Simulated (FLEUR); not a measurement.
**Magnetic state of 1 ML V on Os(0001), fcc site, 1 substrate layers from several starts**

Wanted: the moments of 1 ML V on Os(0001), fcc site, 1 substrate layers and the energy of each order that was tried.

Calculated with FLEUR MaX-R8.1; PBE; all-electron FLAPW film, Dirac cores, scalar-relativistic bands.

## Step 1: Set-up

The cell holds 2 atoms: 1 Os and 1 V. Its edges and angles: a = 2.734 Å, b = 2.734 Å, c = 16.199 Å, α = 90.0°, β = 90.0°, γ = 120.0°. Pseudomorphic film on a typed substrate lattice, hard-sphere layer spacings, unrelaxed. Vacuum lies along c.

## Step 2: Run 1 (ferro ++)

The parallel start is the test of whether parallel moments hold.

inpgen writes inp.xml from crystal.txt; cutoffs, mixing, functional, smearing and local orbitals are then set in the file. The k list default-1 (kpts.xml, not shown) is a Γ-centred 12×12×1 mesh; where the ranks do not divide the number of points, some are split in two of half the weight. The seed on Os dies away in this run, so the pattern is judged on the other seeded atoms.

File inp.xml:

```
<?xml version="1.0" encoding="UTF-8" standalone="no"?>
<fleurInput fleurInputVersion="0.39">
   <comment>
      VOs
   </comment>
   <calculationSetup>
      <cutoffs Kmax="3.6" Gmax="10.8" GmaxXC="10.8" numbands="0"/>
      <scfLoop itmax="120" minDistance="0.00002" maxIterBroyd="15" imix="Anderson" alpha="0.03" precondParam="0.0" spinf="2.0" sdNocoIR="T"/>
      <coreElectrons ctail="T" frcor="F" kcrel="0" coretail_lmax="0"/>
      <xcFunctional name="pbe" relativisticCorrections="F"/>
      <magnetism jspins="2"/>
      <soc l_soc="F" theta="0.0" phi="0.0" spav="F"/>
      <expertModes spex="0" secvar="F"/>
      <geometryOptimization l_f="F" forcealpha="1.0" forcemix="BFGS" epsdisp="0.00001" epsforce="0.00001"/>
      <ldaU l_linMix="F" mixParam="0.05" spinf="1.0"/>
   </calculationSetup>
   <cell>
      <bzIntegration valenceElectrons="27.0" mode="hist" fermiSmearingEnergy="0.00293995">
         <kPointListSelection listName="default-1"/>
         <xi:include xmlns:xi="http://www.w3.org/2001/XInclude" href="kpts.xml"> </xi:include>
      </bzIntegration>
      <xi:include xmlns:xi="http://www.w3.org/2001/XInclude" href="sym.xml"> </xi:include>
      <filmLattice scale="1.0" dVac="9.82" dTilda="12.32">
         <bravaisMatrixFilm>
            <row-1>    5.1667001356448914     0.0000000143052268</row-1>
            <row-2>   -2.5833500802096001     4.4744935640505812</row-2>
         </bravaisMatrixFilm>
         <vacuumEnergyParameters vacuum="1" spinUp="-.25" spinDown="-.25"/>
         <vacuumEnergyParameters vacuum="2" spinUp="-.25" spinDown="-.25"/>
      </filmLattice>
   </cell>
   <atomSpecies>
      <species name="Osmium (Os1.000" element="Os" atomicNumber="76">
         <mtSphere radius="2.43" gridPoints="803" logIncrement="0.017"/>
         <atomicCutoffs lmax="10" lnonsphr="8"/>
         <electronConfig flipSpins="F">
            <coreConfig>(1s1/2) (2s1/2) (2p1/2) (2p3/2) (3s1/2) (3p1/2) (3p3/2) (4s1/2) (3d3/2) (3d5/2) (4p1/2) (4p3/2) (5s1/2) (4d3/2) (4d5/2) (4f5/2) (4f7/2)</coreConfig>
            <valenceConfig>(5p1/2) (5p3/2) (6s1/2) (5d3/2) (5d5/2)</valenceConfig>
            <stateOccupation state="(5d3/2)" spinUp="1.2" spinDown="1.2"/>
            <stateOccupation state="(5d5/2)" spinUp="2.3" spinDown="1.3"/>
         </electronConfig>
         <energyParameters s="6" p="6" d="5" f="5"/>
         <lo type="SCLO" l="1" n="5" eDeriv="0"/>
      </species>
      <species name="Vanadium (1.501" element="V" atomicNumber="23">
         <mtSphere radius="2.43" gridPoints="803" logIncrement="0.015"/>
         <atomicCutoffs lmax="10" lnonsphr="8"/>
         <electronConfig flipSpins="F">
            <coreConfig>(1s1/2) (2s1/2) (2p1/2) (2p3/2)</coreConfig>
            <valenceConfig>(3s1/2) (3p1/2) (3p3/2) (4s1/2) (3d3/2) (3d5/2)</valenceConfig>
            <stateOccupation state="(3d3/2)" spinUp="0.6" spinDown="0.6"/>
            <stateOccupation state="(3d5/2)" spinUp="1.6505" spinDown="0.1495"/>
         </electronConfig>
         <energyParameters s="4" p="4" d="3" f="4"/>
         <lo type="SCLO" l="0" n="3" eDeriv="0"/>
         <lo type="SCLO" l="1" n="3" eDeriv="0"/>
      </species>
   </atomSpecies>
   <atomGroups>
      <atomGroup species="Osmium (Os1.000">
         <filmPos label="                   1">.0000000000 .0000000000 -2.0779117196</filmPos>
         <force calculate="T" relaxXYZ="TTT"/>
      </atomGroup>
      <atomGroup species="Vanadium (1.501">
         <filmPos label="                   2">-1.000/3.000 1.000/3.000 2.0779117196</filmPos>
         <force calculate="T" relaxXYZ="TTT"/>
      </atomGroup>
   </atomGroups>
   <output dos="F" band="F" slice="F">
      <bandDOS minEnergy="-.5*Htr" maxEnergy="0.5*Htr" sigma="0.015" storeEVData="T"/>
      <plotting iplot="0" polar="F">
         <plot TwoD="T" vec1="  1.0  0.0  0.0" vec2="  0.0  1.0  0.0" vec3="  0.0  0.0  1.0" zero="  0.0  0.0 -0.5" file="plot"/>
      </plotting>
      <moessbauerParams electricFieldGradient="F" isomerShift="F" coreHyperfine="F" valenceHyperfine="F"/>
   </output>
</fleurInput>
```

File crystal.txt:

```
VOs
&input film=T cartesian=F /
2.73409996739  0.00000000757  0.00000000000
-1.36704999025  2.36780002446  0.00000000000
0.00000000000  0.00000000000  1.00000000000
1.8897261246
1.0 1.0 1.0

2
76 0.00000000000  0.00000000000  -2.07791171965 : 1.000
23 0.66666666667  0.33333333333  2.07791171965 : 1.501

&kpt div1=12 div2=12 div3=1 gamma=T /
```

Run with:

```console
> OMP_NUM_THREADS=1 inpgen -f crystal.txt > inpgen.log  # inp.xml is then edited as shown
> OMP_NUM_THREADS=1 mpirun -n 4 fleur_MPI > fleur.log
```

Log:

```text
Welcome to FLEUR        (www.flapw.de)
      MaX-Release 8.1          (www.max-centre.eu)

 ========== k-point set info ==========
 Selected k-point list: default-1
 k-point list type: mesh
 0 x 0 x 0
 Number of k points: 20

 ------------Calculation Setup---------------------------
 Number of MPI-tasks      :            4
 Number of PE/node        :            4
 Number of OMP-threads    :            1
 k-points in parallel     :            4
 pe's per k-point         :            1
 No of k-point loops      :            5
 Eigenvalue solver        :       lapack
 Number of basis functions:          249
 Approximate size of matrices (H+S) per k-point:         0.002 GB
 --------------------------------------------------------
 Iteration:     1   Distance:      15.86550639 me/bohr^3
 Iteration:     2   Distance:      14.36028680 me/bohr^3
 Iteration:     3   Distance:      12.26896805 me/bohr^3
 Iteration:     4   Distance:       8.61942004 me/bohr^3
 Iteration:     5   Distance:       8.25122107 me/bohr^3
 Iteration:     6   Distance:       5.48478977 me/bohr^3
 Iteration:     7   Distance:       4.53683003 me/bohr^3
 Iteration:     8   Distance:       4.87375529 me/bohr^3
 Iteration:     9   Distance:       3.37422834 me/bohr^3
 Iteration:    10   Distance:       2.40624165 me/bohr^3
[... 26 iterations left out ...]
 Iteration:    37   Distance:       0.00142012 me/bohr^3
 Iteration:    38   Distance:       0.00122275 me/bohr^3
 Iteration:    39   Distance:       0.00068730 me/bohr^3
 Iteration:    40   Distance:       0.00018337 me/bohr^3
 Iteration:    41   Distance:       0.00019523 me/bohr^3
 Iteration:    42   Distance:       0.00004288 me/bohr^3
 Iteration:    43   Distance:       0.00002226 me/bohr^3
 Iteration:    44   Distance:       0.00002036 me/bohr^3
 Iteration:    45   Distance:       0.00002062 me/bohr^3
 Iteration:    46   Distance:       0.00001219 me/bohr^3

 ********************************************************************
 Run finished successfully
 Stop message:
   all done
 ********************************************************************

--- out.xml (last complete iteration) ---
<iteration numberForCurrentRun="   46" overallNumber="   46">
         [... left out ...]
         <bandgap value="0.0298790670" units="eV"/>
         <sumValenceSingleParticleEnergies value="-28.4362970086" units="Htr"/>
         <FermiEnergy value="-0.1575577044" units="Htr"/>
         <valenceDensity>
            <mtCharges spin="1">
               <mtCharge atomType="1" total="5.9705881" s="0.2313590" p="3.1216173" d="2.5917426" f="0.0201884"/>
               <mtCharge atomType="2" total="6.3654886" s="1.1739485" p="3.1594672" d="2.0136088" f="0.0141105"/>
            </mtCharges>
            <mtCharges spin="2">
               <mtCharge atomType="1" total="6.0081664" s="0.2347730" p="3.1160782" d="2.6326849" f="0.0195368"/>
               <mtCharge atomType="2" total="5.2708029" s="1.1594174" p="3.0885196" d="1.0090983" f="0.0105841"/>
            </mtCharges>
            <spinDependentCharge spin="1" total="14.1916610" interstitial="1.6854472" mtSpheres="12.3360767" vacuum1="0.0971659" vacuum2="0.0729711"/>
            <spinDependentCharge spin="2" total="12.8083393" interstitial="1.4290156" mtSpheres="11.2789692" vacuum1="0.0326477" vacuum2="0.0677068"/>
            <totalCharge value="27.0000002477"/>
         </valenceDensity>
         [... left out ...]
         <allElectronCharges>
            <spinDependentCharge spin="1" total="50.1916609" interstitial="1.6874981" mtSpheres="48.3340140" vacuum1="0.0971659" vacuum2="0.0729830"/>
            <spinDependentCharge spin="2" total="48.8083393" interstitial="1.4310684" mtSpheres="47.2769046" vacuum1="0.0326477" vacuum2="0.0677186"/>
            <totalCharge value="99.0000001905"/>
         </allElectronCharges>
         <magneticMomentsInMTSpheres units="muBohr">
            <globalMagMoment atomType="1" vec="0.00000   0.00000  -0.03758"/>
            <localMagMoment atomType="1" vec="0.00000   0.00000  -0.03758"/>
            <globalMagMoment atomType="2" vec="0.00000   0.00000   1.09469"/>
            <localMagMoment atomType="2" vec="0.00000   0.00000   1.09469"/>
         </magneticMomentsInMTSpheres>
         <moessbauerParams unitsHFF="kG" unitsIS="e/bohr^3" unitsEFG="Htr/bohr^2">
         </moessbauerParams>
         <totalEnergy value="   -18231.2219995046" units="Htr">
            <sumOfEigenvalues value="   -11203.8608656850">
               <coreElectrons value="-11175.4245686764"/>
               <valenceElectrons value="-28.4362970086"/>
            </sumOfEigenvalues>
            <densityCoulombPotentialIntegral value="-31279.1286381217"/>
            <densityEffectivePotentialIntegral value="-31784.2949391859"/>
            <chargeDenXCDenIntegral value="-386.4837736732"/>
            <FockExchangeEnergyValence value="0.0000000000"/>
            <FockExchangeEnergyCore value="0.0000000000"/>
            <atomTypeDependentContributions atomType="1">
               <electronNucleiInteractionDifferentMTs value="21631.4979190076"/>
               <MadelungTerm value="-23.3190400794"/>
            </atomTypeDependentContributions>
            <atomTypeDependentContributions atomType="2">
               <electronNucleiInteractionDifferentMTs value="1126.6219034729"/>
               <MadelungTerm value="-4.1691177115"/>
            </atomTypeDependentContributions>
            <tkbTimesEntropy value="0.0022416762"/>
            <freeEnergy value="-18231.2242411808"/>
            <extrapolationTo0K value="-18231.2231203427"/>
         </totalEnergy>
         <densityConvergence units="me/bohr^3">
            <chargeDensity spin="1" distance="0.0000049498"/>
            <chargeDensity spin="2" distance="0.0000095625"/>
            <overallChargeDensity distance="0.0000091308"/>
            <spinDensity distance="0.0000121865"/>
         </densityConvergence>
      </iteration>
```

Wall time 39 s (4 MPI ranks of Intel Xeon 6975P-C (Granite Rapids), shared host); peak memory 0.37 GiB; 2.6 min of CPU time.

Read from the output:

| Quantity | Value |
| --- | --- |
| free energy | -496096.8846 eV |
| program's band gap on this mesh (in a metal only a level spacing) | 0.02988 eV |
| magnetization | 1.383 μB |
| final state | ferromagnetic |
| largest moment | 1.095 μB |

After 46 cycles the largest moment stands at 1.09 μB.

## Step 3: Start 2: antiferro q=(0,1/2,0) +-+-

An opposed order shows whether neighbours prefer unlike signs.

The cell is doubled to 4 atoms to hold this order. The mesh is halved along the doubled vector, so that both cells sample the same points. The k list default-1 (kpts.xml, not shown) is a Γ-centred 12×6×1 mesh.

inp.xml: that of step 2 with these lines changed.

```diff
@@ -17,3 +17,3 @@
    <cell>
-      <bzIntegration valenceElectrons="27.0" mode="hist" fermiSmearingEnergy="0.00293995">
+      <bzIntegration valenceElectrons="54.0" mode="hist" fermiSmearingEnergy="0.00293995">
          <kPointListSelection listName="default-1"/>
@@ -24,4 +24,4 @@
          <bravaisMatrixFilm>
-            <row-1>    5.1667001356448914     0.0000000143052268</row-1>
-            <row-2>   -2.5833500802096001     4.4744935640505812</row-2>
+            <row-1>    5.1667001972688604     0.0000000000000000</row-1>
+            <row-2>   -5.1667001972688604     8.9489870356557599</row-2>
          </bravaisMatrixFilm>
@@ -44,2 +44,14 @@
       </species>
+      <species name="Osmium (Os-1.000" element="Os" atomicNumber="76">
+         <mtSphere radius="2.43" gridPoints="803" logIncrement="0.017"/>
+         <atomicCutoffs lmax="10" lnonsphr="8"/>
+         <electronConfig flipSpins="F">
+            <coreConfig>(1s1/2) (2s1/2) (2p1/2) (2p3/2) (3s1/2) (3p1/2) (3p3/2) (4s1/2) (3d3/2) (3d5/2) (4p1/2) (4p3/2) (5s1/2) (4d3/2) (4d5/2) (4f5/2) (4f7/2)</coreConfig>
+            <valenceConfig>(5p1/2) (5p3/2) (6s1/2) (5d3/2) (5d5/2)</valenceConfig>
+            <stateOccupation state="(5d3/2)" spinUp="1.2" spinDown="1.2"/>
+            <stateOccupation state="(5d5/2)" spinUp="1.3" spinDown="2.3"/>
+         </electronConfig>
+         <energyParameters s="6" p="6" d="5" f="5"/>
+         <lo type="SCLO" l="1" n="5" eDeriv="0"/>
+      </species>
       <species name="Vanadium (1.501" element="V" atomicNumber="23">
@@ -57,2 +69,15 @@
       </species>
+      <species name="Vanadium (-1.501" element="V" atomicNumber="23">
+         <mtSphere radius="2.43" gridPoints="803" logIncrement="0.015"/>
+         <atomicCutoffs lmax="10" lnonsphr="8"/>
+         <electronConfig flipSpins="F">
+            <coreConfig>(1s1/2) (2s1/2) (2p1/2) (2p3/2)</coreConfig>
+            <valenceConfig>(3s1/2) (3p1/2) (3p3/2) (4s1/2) (3d3/2) (3d5/2)</valenceConfig>
+            <stateOccupation state="(3d3/2)" spinUp="0.6" spinDown="0.6"/>
+            <stateOccupation state="(3d5/2)" spinUp="0.1495" spinDown="1.6505"/>
+         </electronConfig>
+         <energyParameters s="4" p="4" d="3" f="4"/>
+         <lo type="SCLO" l="0" n="3" eDeriv="0"/>
+         <lo type="SCLO" l="1" n="3" eDeriv="0"/>
+      </species>
    </atomSpecies>
@@ -63,4 +88,12 @@
       </atomGroup>
+      <atomGroup species="Osmium (Os-1.000">
+         <filmPos label="                   2">.0000000000 1.000/2.000 -2.0779117196</filmPos>
+         <force calculate="T" relaxXYZ="TTT"/>
+      </atomGroup>
       <atomGroup species="Vanadium (1.501">
-         <filmPos label="                   2">-1.000/3.000 1.000/3.000 2.0779117196</filmPos>
+         <filmPos label="                   3">-1.000/3.000 1.000/6.000 2.0779117196</filmPos>
+         <force calculate="T" relaxXYZ="TTT"/>
+      </atomGroup>
+      <atomGroup species="Vanadium (-1.501">
+         <filmPos label="                   4">-1.000/3.000 -1.000/3.000 2.0779117196</filmPos>
          <force calculate="T" relaxXYZ="TTT"/>
```

File crystal.txt:

```
VOs
&input film=T cartesian=F /
2.73410000000  0.00000000000  0.00000000000
-2.73410000000  4.73560000000  0.00000000000
0.00000000000  0.00000000000  1.00000000000
1.8897261246
1.0 1.0 1.0

4
76 0.00000000000  0.00000000000  -2.07791171965 : 1.000
76 0.00000000000  0.50000000000  -2.07791171965 : -1.000
23 0.66666650000  0.16666650000  2.07791171965 : 1.501
23 0.66666650000  0.66666650000  2.07791171965 : -1.501

&kpt div1=12 div2=6 div3=1 gamma=T /
```

Log:

```text
[banner, memory and clock lines left out]
Welcome to FLEUR        (www.flapw.de)
      MaX-Release 8.1          (www.max-centre.eu)

 ========== k-point set info ==========
 Selected k-point list: default-1
 k-point list type: mesh
 0 x 0 x 0
 Number of k points: 40

 [... set-up left out ...]
 Iteration:     1   Distance:      16.15900688 me/bohr^3
 Iteration:     2   Distance:      14.54289372 me/bohr^3
 Iteration:     3   Distance:      13.27408082 me/bohr^3
 Iteration:     4   Distance:       8.66984023 me/bohr^3
 Iteration:     5   Distance:       8.44719373 me/bohr^3
 Iteration:     6   Distance:       5.18829231 me/bohr^3
 Iteration:     7   Distance:       4.46212954 me/bohr^3
 Iteration:     8   Distance:       3.62402625 me/bohr^3
[... lines left out ...]
[... 47 iterations left out ...]
[... lines left out ...]
 Iteration:    62   Distance:       0.00012394 me/bohr^3
 Iteration:    63   Distance:       0.00010212 me/bohr^3
 Iteration:    64   Distance:       0.00009640 me/bohr^3
 Iteration:    65   Distance:       0.00008073 me/bohr^3
 Iteration:    66   Distance:       0.00007931 me/bohr^3
 Iteration:    67   Distance:       0.00007630 me/bohr^3

--- out.xml (last complete iteration) ---
<iteration numberForCurrentRun="   67" overallNumber="   67">
         [... left out ...]
         <bandgap value="0.0000199029" units="eV"/>
         <sumValenceSingleParticleEnergies value="-57.4531537054" units="Htr"/>
         <FermiEnergy value="-0.1699287502" units="Htr"/>
         [... left out ...]
         <magneticMomentsInMTSpheres units="muBohr">
            <globalMagMoment atomType="1" vec="0.00000   0.00000   0.01094"/>
            <globalMagMoment atomType="2" vec="0.00000   0.00000  -0.01094"/>
            <globalMagMoment atomType="3" vec="0.00000   0.00000   0.80314"/>
            <globalMagMoment atomType="4" vec="0.00000   0.00000  -0.80319"/>
         </magneticMomentsInMTSpheres>
         [... left out ...]
         <totalEnergy value="   -36462.4383941110" units="Htr">
            <sumOfEigenvalues value="   -22409.9924525900">
               <coreElectrons value="-22352.5392988845"/>
               <valenceElectrons value="-57.4531537054"/>
            </sumOfEigenvalues>
         [... left out ...]
            <freeEnergy value="-36462.4453532532"/>
            <extrapolationTo0K value="-36462.4418736821"/>
         </totalEnergy>
         <densityConvergence units="me/bohr^3">
            <chargeDensity spin="1" distance="0.0000458656"/>
            <chargeDensity spin="2" distance="0.0000334495"/>
            <overallChargeDensity distance="0.0000249683"/>
            <spinDensity distance="0.0000762996"/>
         </densityConvergence>
      </iteration>
```

Wall time 5.5 min (4 MPI ranks); peak memory 1.4 GiB.

The run was cut off at its time limit.

After 67 cycles the density distance stands at 7.6e-5 me/bohr³, falling at every cycle, but slowly.

(Part 1 of 3 ends here.)

[Logs and program files are shortened in this print: banners, set-up blocks, solver, clock and traceback lines can be left out without a mark of their own.]

[Logs are printed without paths, hosts, clocks, repeated set-up lines and the standing remarks that a program may print on its own settings, such as how far it seeks lower states.]

[Hosts, paths, dates, database ids (printed as entryN), source tags and the programs' standing remarks are cut or masked in the printed files.]

[Where a cell is said to come from a database of computed structures, the database is the Materials Project.]
